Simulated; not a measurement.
# BP/GaN: band offsets and transmission through a thin layer, part 3 of 3

Is the second crystal in BP/GaN a barrier for electrons, for holes, or both? The lead is BP zinc blende(111) and the layer set into it GaN zinc blende(111), on a common net of side 3.217 Å (+0.0 % and +0.0 % against typed lattice constants near PBE's). Layer spacings come from each crystal relaxed along the normal on that net, and the joins take bond lengths estimated from both crystals. The first steps treat the bulk crystals alone. r2SCAN has lattice constants of its own, so the true strain differs.

r2SCAN DFT, plane waves, PAW files (the session's first sound run).

So far. Step 11 (Band offsets): The valence offset is -1.68 eV. The program warns that the averaged potential varies by up to 0.13 eV inside a window, over its limit of 0.03 eV, so these middles are not quite bulk-like. By hand: the valence edge lies +7.324 eV from the mean potential in the first crystal and +4.047 eV in the second, and the means differ by +1.600 eV across the join, so the offset is (+4.047) − (+7.324) + (+1.600) = -1.677 eV.

### Step 14. T(E) with relaxed joins, stack BP 14 / GaN 12, barrier thickness 15.88 Å

This step: r2SCAN DFT, plane waves, PAW files; ballistic transmission by layer matching, the first crystal as both leads.

T(E) again on the relaxed positions.

input.yaml reads:

```yaml
crystal:
  lattice:
    - [3.217, 0.0, 0.0]
    - [-1.6085, 2.786003724, 0.0]
    - [1.6085, -0.928667908, 33.829786261]
  atoms:
    - { symbol: P, position: [-0.0001352019, 0.0001352019, 0.0004057452] }
    - { symbol: B, position: [0.3268447995, 0.6731552005, 0.0194656762] }
    - { symbol: P, position: [0.3075398523, 0.6924601477, 0.0773804431] }
    - { symbol: B, position: [0.6344400659, 0.3655599341, 0.0966798023] }
    - { symbol: P, position: [0.6150797046, 0.3849202954, 0.1547608861] }
    - { symbol: B, position: [-0.0580200818, 0.0580200818, 0.1740602454] }
    - { symbol: P, position: [-0.0773804431, 0.0773804431, 0.2321413292] }
    - { symbol: B, position: [0.2495197705, 0.7504802295, 0.2514406884] }
    - { symbol: P, position: [0.2301594092, 0.7698405908, 0.3095217723] }
    - { symbol: B, position: [0.5570596228, 0.4429403772, 0.3288211315] }
    - { symbol: P, position: [0.5376992616, 0.4623007384, 0.3869022153] }
    - { symbol: B, position: [-0.1354005249, 0.1354005249, 0.4062015746] }
    - { symbol: P, position: [-0.1546414519, 0.1546414519, 0.4639273824] }
    - { symbol: B, position: [0.171716098, 0.828283902, 0.4848554142] }
    - { symbol: "N", position: [0.1561747576, 0.8438252424, 0.531481975] }
    - { symbol: Ga, position: [0.4832675773, 0.5167324227, 0.5502033338] }
    - { symbol: "N", position: [0.4641529782, 0.5358470218, 0.6075478059] }
    - { symbol: Ga, position: [-0.2087444551, 0.2087444551, 0.6262401608] }
    - { symbol: "N", position: [-0.227853539, 0.227853539, 0.6835695927] }
    - { symbol: Ga, position: [0.0992586847, 0.9007413153, 0.7022325123] }
    - { symbol: "N", position: [0.0801468593, 0.9198531407, 0.7595665151] }
    - { symbol: Ga, position: [0.4072602007, 0.5927397993, 0.778226237] }
    - { symbol: "N", position: [0.3881423663, 0.6118576337, 0.8355793635] }
    - { symbol: Ga, position: [-0.2847379237, 0.2847379237, 0.8542196284] }
    - { symbol: "N", position: [-0.3038679827, 0.3038679827, 0.9116060786] }
    - { symbol: Ga, position: [0.0231061941, 0.9768938059, 0.9306833122] }
kpoints:
  mp_grid: { grid: [12, 12, 1] }
scf:
  occupations: { method: fixed }
  max_iter: 120
hamiltonian:
  xc: r2scan
output:
  eigenvalues: true
  dos: null
  transmission:
    leads: [[6, 8]]
    kpoints: [[0.0, 0.0], [0.0, 0.4141]]
    e_range: [-1.5, 3.4]
    de: 0.06
  write_potential: true
  write_density: true
  volumetric_format: npy
checkpoint:
  write: relaxed.run
  compress: false
  write_wavefunctions: false
```

Launch:

```
dft run input.yaml --threads 4 --pin off --max-ram 10240MiB --backend cpu --events-out ev --progress --plain --runs-dir out
```

Run time: 2 min. Hardware: 4 threads of Arm Neoverse V2, shared host; peak memory 2.3 GiB; 8.1 min of CPU time.

Numbers from this step:

```
gap on the k-mesh                : 0.5296 eV
potential step in the lower lead : 38.7 meV
```

One spin. The transmission, mean over the listed wavevectors by energy, zero at the highest filled level on the SCF mesh:

```
energy (eV)  transmission, mean over the listed wavevectors
      -1.50                                          0.0218
      -1.32                                          0.0171
      -1.14                                          0.0138
      -1.02                                          0.0119
      -0.84                                         0.00920
      -0.66                                         0.00665
      -0.48                                         0.00418
      -0.30                                         0.00160
      -0.18                                               0
       0.00                                               0
       0.18                                               0
       0.36                                               0
       0.54                                               0
       0.66                                               0
       0.84                                               0
       1.02                                               0
       1.20                                          5.6e-5
       1.32                                          4.7e-4
       1.50                                         0.00152
       1.68                                         0.00324
       1.86                                          0.0151
       1.98                                           0.295
       2.04                                           0.223
       2.16                                           0.188
       2.34                                           0.420
       2.46                                           0.483
       2.52                                           0.464
       2.70                                           0.361
       2.88                                           0.322
       3.00                                           0.338
       3.18                                           0.447
       3.36                                           0.350
```

At the listed wavevectors the lead's channels close after -0.24 eV and open again at +1.20 eV (grid energies). At +1.40 eV, 0.2 eV over the upper of these grid energies, the mean transmission is 8.5e-4, and at -0.44 eV it is 0.0036. In the worse lead the potential repeats within 39 meV, which the program flags as too much for a lead, so a field runs through the lead, as a polar stacking gives, or the lead is short.

### Step 15. Band offsets on the relaxed joins

This step: Band offsets by the line-up of averaged potentials, r2SCAN DFT, plane waves, PAW files.

The spacings at the joins set the interface dipole, so the alignment is repeated on the relaxed stack.

align.yaml reads:

```yaml
offset:
  left: { bulk: { run: BP.run }, window: [5.701, 10.937], period: 2.6178 }
  right: { bulk: { run: GaN.run }, window: [22.658, 27.827], period: 2.5842 }
  interface: { run: relaxed.run, axis: 3 }
```

Launch:

```
dft align-bands align.yaml -- --threads 4 --pin off
```

It took 0.11 s on 4 threads.

This step gave:

```yaml
valence_band_offset: -1.760 eV
conduction_band_offset: -1.183 eV
line_up_of_the_mean_potentials: 1.518 eV
climb_of_the_potential_across_the_left_window: 0.07535 eV
climb_of_the_potential_across_the_right_window: 0.1091 eV
```

The valence offset is -1.76 eV. The program warns that the averaged potential varies by up to 0.12 eV inside a window, over its limit of 0.03 eV, so these middles are not quite bulk-like. By hand: the valence edge lies +7.324 eV from the mean potential in the first crystal and +4.047 eV in the second, and the means differ by +1.518 eV across the join, so the offset is (+4.047) − (+7.324) + (+1.518) = -1.760 eV.

### Step 16. A check of the settings

This step: r2SCAN DFT, plane waves, PAW files; ballistic transmission by layer matching, the first crystal as both leads; changed: hamiltonian.xc = "revpbe", hamiltonian.pseudopotentials = {"kind": "nc", "accuracy": "standard"}, basis.ecutwfc = "350 eV".

System of this step: BP (14) / GaN (4). The cell holds 18 atoms: 7 P, 7 B, 2 N and 2 Ga. Cell: a = 3.217 Å, b = 3.217 Å, c = 23.493 Å, α = 90.0°, β = 90.0°, γ = 120.0°. Regions: 0: BP, 14 atoms (7 P and 7 B); 1: GaN, 4 atoms (2 N and 2 Ga). The structure's axis is c.

This run repeats an earlier one, its twin (the barrier run, BP 14 / GaN 4), with four settings changed (hamiltonian.xc, hamiltonian.pseudopotentials.kind, hamiltonian.pseudopotentials.accuracy, basis.ecutwfc; files written aside). It is meant to test how the run responds to these settings. Where the input is shown as a difference, that is against the step before, not the twin.

input.yaml reads:

```yaml
crystal:
  lattice:
    - [3.217, 0.0, 0.0]
    - [-1.6085, 2.786003724, 0.0]
    - [0.0, 0.0, 23.4928267186]
  atoms:
    - { symbol: P, position: [0.0, 0.0, 0.0] }
    - { symbol: B, position: [0.3333333333, 0.6666666667, 0.0277911724] }
    - { symbol: P, position: [0.3333333333, 0.6666666667, 0.1114282194] }
    - { symbol: B, position: [0.6666666667, 0.3333333333, 0.1392193918] }
    - { symbol: P, position: [0.6666666667, 0.3333333333, 0.2228564388] }
    - { symbol: B, position: [0.0, 0.0, 0.2506476112] }
    - { symbol: P, position: [0.0, 0.0, 0.3342846582] }
    - { symbol: B, position: [0.3333333333, 0.6666666667, 0.3620758306] }
    - { symbol: P, position: [0.3333333333, 0.6666666667, 0.4457128775] }
    - { symbol: B, position: [0.6666666667, 0.3333333333, 0.47350405] }
    - { symbol: P, position: [0.6666666667, 0.3333333333, 0.5571410969] }
    - { symbol: B, position: [0.0, 0.0, 0.5849322694] }
    - { symbol: P, position: [0.0, 0.0, 0.6685693163] }
    - { symbol: B, position: [0.3333333333, 0.6666666667, 0.6963604887] }
    - { symbol: "N", position: [0.3333333333, 0.6666666667, 0.7639309109] }
    - { symbol: Ga, position: [0.6666666667, 0.3333333333, 0.7909293691] }
    - { symbol: "N", position: [0.6666666667, 0.3333333333, 0.873932143] }
    - { symbol: Ga, position: [0.0, 0.0, 0.9009306012] }
kpoints:
  mp_grid: { grid: [12, 12, 1] }
scf:
  occupations: { method: fixed }
  max_iter: 120
hamiltonian:
  xc: revpbe
  pseudopotentials: { kind: nc, accuracy: standard }
output:
  eigenvalues: true
  transmission:
    leads: [[6, 8]]
    kpoints: [[0.0, 0.0], [0.0, 0.4141]]
    e_range: [-1.5, 3.4]
    de: 0.06
  write_potential: true
  write_density: true
  volumetric_format: npy
basis:
  ecutwfc: "350 eV"
```

Launch:

```
dft run input.yaml --threads 4 --pin off --max-ram 10240MiB --backend cpu --events-out ev --progress --plain --runs-dir out
```

Wall time 11 s (4 threads); peak memory 0.47 GiB; 42 s of CPU time.

This number moved little. The mean transmission between -1.50 and +3.36 eV is 0.150 against 0.149 in the twin: no change within 1 %, at 0.52 times the CPU time.

The two runs compared:

```
                              quantity  this run  sound run  difference
                     Fermi energy (eV)    10.325     9.6965       0.628
                gap on the k-mesh (eV)   0.37563     1.4706       -1.09
potential step in the lower lead (meV)      85.9       52.6        33.3
```

One result that differs is the gap on the k-mesh, 0.376 eV against 1.47 eV.

### Step 17. What came out

| Quantity | Value |
| --- | --- |
| valence-band offset (barrier less lead) | -1.68 eV |
| conduction-band offset (barrier less lead) | -1.10 eV |
| valence-band offset, relaxed joins | -1.76 eV |
| conduction-band offset, relaxed joins | -1.18 eV |

What this shows: On joins as laid the valence offset is -1.68 eV and the conduction offset -1.10 eV. The gaps are staggered (type II): the layer blocks holes and collects electrons. The averaged potential climbs by up to 0.13 eV across a window, a built-in field, so the offset depends on where it is read. Relaxing the joins moves the cell's gap from 0.718 to 0.530 eV. The offsets join the lowest edges, whatever their valley, so carriers of one wavevector can meet a higher barrier. On relaxed joins the offsets are -1.76 and -1.18 eV, of the same type. r2SCAN still narrows gaps, if less than LDA and GGA do, and that error enters the offsets. The transmission is the mean over the listed wavevectors alone, without spin-orbit coupling.

[Logs are printed without paths, hosts, clocks, repeated set-up lines and the standing remarks that a program may print on its own settings, such as how far it seeks lower states.]

[Hosts, paths, dates, database ids (printed as entryN), source tags and the programs' standing remarks are cut or masked in the printed files.]
